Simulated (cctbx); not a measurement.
## Accept or mend?

Cell a = 11.5140 Å, b = 11.5140 Å, c = 11.5140 Å, α = 90.00°, β = 90.00°, γ = 90.00°; space group Fm-3m (no. 225).

Simulated single-crystal data (cctbx): Mo Kα, λ = 0.71073 Å, to d = 0.75 Å, 80 % of the full sphere, strongest reflection 70000 counts, noise from counting, a 6 % proportional error and a noise floor of 2 counts (s.d.); no absorption, and some extinction, which the refinements don't model.

An anisotropic refinement with weights 1/σ² prints:

```text
Rint 0.048, 129 unique reflections to 0.75 A
cycle     R1     wR2    GooF  max shift (A)
   1  0.0314  0.1228   8.286   0.01595
   2  0.0322  0.1060   7.152   0.00000
final R1 0.0322 wR2 0.1060 GooF 7.152  parameters 12  data/parameter 10.8
atom        x        y        z      Ueq    occ   su(xyz)  su(Uiso or U11)
Ir1    0.66609  0.83391  0.83391   0.0168  1.000  0.00005  0.0005
Ir2    0.38390  0.11610  0.61610   0.0151  1.000  0.00005  0.0006
Ti1    0.00000  0.00000  0.70259   0.0231  1.000  0.00054  0.0020
Si1    0.00000  0.75000  0.75000   0.0378  1.000  0.00000  0.0054
difference map: max 32.76 min -2.01 rms 0.75
Q1    0.0000  0.0000  0.0000    4   32.76  2.32 A from Ir2
Q2    0.0000  0.0000  0.3308   24    4.28  0.38 A from Ti1
Q3    0.0000  0.2500  0.2500   24    1.54  0.00 A from Si1
Q4    0.1689  0.1689  0.3311   32    1.51  0.06 A from Ir1
Q5    0.0558  0.0558  0.0558   32    0.87  1.20 A from Ir2
Q6    0.0000  0.1162  0.1162   48    0.86  1.34 A from Ir2
```

Q: Accept it or mend it, and why?

Mend it. The fault: an atom left out, Si at (0, 0, 0). Against the right model at the same level, R1 goes from 0.0104 to 0.0322 and GooF from 1.19 to 7.15 and the top difference peak, 32.8 e/Å³, lies 2.32 Å from Ir2. Q1 is the missing atom. With scattering power missing, scale and phases suffer, so peaks may also grow on the heavy atoms.

The compound is Ti6Si7Ir16. The right model at the same level gives:

```text
Rint 0.048, 129 unique reflections to 0.75 A
cycle     R1     wR2    GooF  max shift (A)
   1  0.0130  0.0314   2.131   0.00202
   2  0.0104  0.0175   1.186   0.00000
final R1 0.0104 wR2 0.0175 GooF 1.186  parameters 13  data/parameter 9.9
atom        x        y        z      Ueq    occ   su(xyz)  su(Uiso or U11)
Ir1    0.66610  0.83390  0.83390   0.0176  1.000  0.00001  0.0001
Ir2    0.38389  0.11611  0.61611   0.0160  1.000  0.00001  0.0001
Ti1    0.00000  0.00000  0.70102   0.0235  1.000  0.00011  0.0003
Si1    0.00000  0.75000  0.75000   0.0333  1.000  0.00000  0.0009
Si2    0.00000  0.00000  0.00000   0.0350  1.000  0.00000  0.0011
difference map: max 0.82 min -2.49 rms 0.40
Q1    0.0000  0.0695  0.3657   96    0.85  1.11 A from Ti1
Q2    0.0000  0.1135  0.1135   48    0.77  1.34 A from Ir2
Q3    0.1121  0.2041  0.2959   96    0.74  0.88 A from Ir1
Q4    0.0850  0.0850  0.2505   96    0.68  1.49 A from Ti1
Q5    0.0428  0.1429  0.2123  192    0.58  1.40 A from Si1
Q6    0.1611  0.1611  0.2623   96    0.56  0.83 A from Ir1
```

This is a model crystal, built by substitution and not relaxed, with assumed displacement parameters.

Measured cost of the runs behind these results (cctbx, Ti6Si7Ir16), all on 1 thread of Arm Neoverse V2, shared host:

| run | wall time |
| --- | --- |
| refinement | 0.38 s |
| refinement (altered settings) | 0.41 s |

[Middle refinement cycles are left out of these outputs.]

[Logs are printed without paths, hosts, clocks, repeated set-up lines and the standing remarks that a program may print on its own settings, such as how far it seeks lower states.]
